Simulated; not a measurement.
## honeycomb SiC 5 layers, AA': gap against applied field, fitted and tested on a withheld row

System: honeycomb SiC 5 layers, AA', 5 C and 5 Si in the cell. Cell as run: a = 3.142, b = 3.142, c = 27.789 Å, angles 90.0, 90.0, 120.0°, 10 atoms. From the study “5-layer honeycomb SiC (AA') in a perpendicular field”.

Method: plane-wave DFT, PBE-D3(BJ), built-in PAW; response to a field along the normal, atoms held. The program's warnings: xc potential rough in thin density. Semilocal functionals give gaps that are too small, and excitons are not included.

The smaller of the gaps on the path and on the k-mesh, counted as 0 under 0.03 eV.

The table, with one value held back:

```csv
applied field (V/Å),gap (eV)
-0.1,1.0285
0,1.0305
0.1,1.0285
0.2,?
0.3,1.0133
```

Fit the rows given and predict the gap at applied field = 0.2 V/Å.

**Law.** A field shifts band edges to first order where they sit on different layers and to second order through mixing, so the gap is fitted as a parabola in the field. In symbols, E_g = c0 + c1 F + c2 F², with gap in eV.

**Fit.** Least squares on 4 rows gives c0 = 1.03044, c1 = 1.0909e-4 and c2 = -0.190909.

```csv
applied field (V/Å),computed,fit,computed − fit
-0.1,1.0285,1.02852,-0.00002
0,1.0305,1.03044,0.00006
0.1,1.0285,1.02854,-0.00004
0.3,1.0133,1.01329,0.00001
```

The linear term is 1.1e-4 eV per V/Å and the quadratic one -0.191 eV per (V/Å)².

**Prediction.** At applied field = 0.2 V/Å the law predicts 1.02283 eV. The computed value is 1.0228 eV, within one unit of its last digit of the prediction. The row lies between fitted rows, so this is an interpolation.

Measured cost of this study's runs, whether or not they are used above (PBE-D3(BJ), SiC, 10 atoms, k-mesh 18×18×1, cutoff 420 eV), all on 2 threads of Arm Neoverse V2, shared host:

| run | runs | wall time |
| --- | --- | --- |
| SCF, bands and DOS | 1 | 25 s |
| SCF and bands | 4 | 28 to 30 s each |

[Logs are printed without paths, hosts, clocks, repeated set-up lines and the standing remarks that a program may print on its own settings, such as how far it seeks lower states.]

[Hosts, paths, dates, database ids (printed as entryN), source tags and the programs' standing remarks are cut or masked in the printed files.]

[Maps of the electrostatic potential energy from the program leave out the sawtooth potential of an applied field or a dipole correction, so their vacuum need not be flat; planar profiles and work functions include it.]
